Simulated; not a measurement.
# Calculated records

```xyz
9
Lattice="6.600 0.000 0.000 0.000 3.300 0.000 0.000 0.000 23.600" Properties=species:S:1:pos:R:3 subject="Simulated STM of Nb(100)-(2x1) missing row" method="plane-wave DFT, PBE, built-in PAW; Tersoff-Hamann images (and 1 further level or step)" program="unnamed code" settings_of_one_run="cutoff 420 eV, 10×18×1 k-mesh, Fermi-Dirac occupations, smearing width 0.05 eV, surface Nb(100)-(2x1) missing row, biases (-0.05, -0.4, -1.2, 0.05, 0.4, 1.2) V, heights (2.5, 4) Å" cost="4 runs, 21 min in all on 2 threads of Arm Neoverse N1, shared host (the runs of this entry)" notes="The program’s warnings: xc potential rough in thin density. Windows of 0.1 eV or less hold few states of the mesh, so their images are sensitive to sampling. The in-plane cell was held at the value typed in, not relaxed. Spin-orbit coupling is left out." work_function="3.55 eV" filled_states_sample_bias_minus_0p05_v_setpoint_the_mean_density_at_4_a="corrugation 1.7 Å, highest 1.6 Å off the nearest upper atom (Nb)" filled_states_sample_bias_minus_0p4_v_setpoint_the_mean_density_at_4_a="corrugation 1.3 Å, highest 1.6 Å off the nearest upper atom (Nb)" filled_states_sample_bias_minus_1p2_v_setpoint_the_mean_density_at_2p5_a="corrugation 1.2 Å, highest 1.6 Å off the nearest upper atom (Nb)" filled_states_sample_bias_minus_1p2_v_setpoint_the_mean_density_at_4_a="corrugation 0.88 Å, highest 1.6 Å off the nearest upper atom (Nb)" empty_states_sample_bias_plus_0p05_v_setpoint_the_mean_density_at_4_a="corrugation 1.4 Å, highest 1.6 Å off the nearest upper atom (Nb)" empty_states_sample_bias_plus_0p4_v_setpoint_the_mean_density_at_4_a="corrugation 1.0 Å, highest 1.6 Å off the nearest upper atom (Nb)" empty_states_sample_bias_plus_1p2_v_setpoint_the_mean_density_at_4_a="corrugation 0.95 Å, highest 1.6 Å off the nearest upper atom (Nb)"
Nb    0.000    0.000    8.500
Nb    3.300    0.000    8.500
Nb    1.650    1.650   10.150
Nb    4.950    1.650   10.150
Nb    0.000    0.000   11.728
Nb    3.300    0.000   11.789
Nb    1.601    1.650   13.462
Nb    4.999    1.650   13.462
Nb    0.000    0.000   14.809
```

[Logs are printed without paths, hosts, clocks, repeated set-up lines and the standing remarks that a program may print on its own settings, such as how far it seeks lower states.]

[Hosts, paths, dates, database ids (printed as entryN), source tags and the programs' standing remarks are cut or masked in the printed files.]
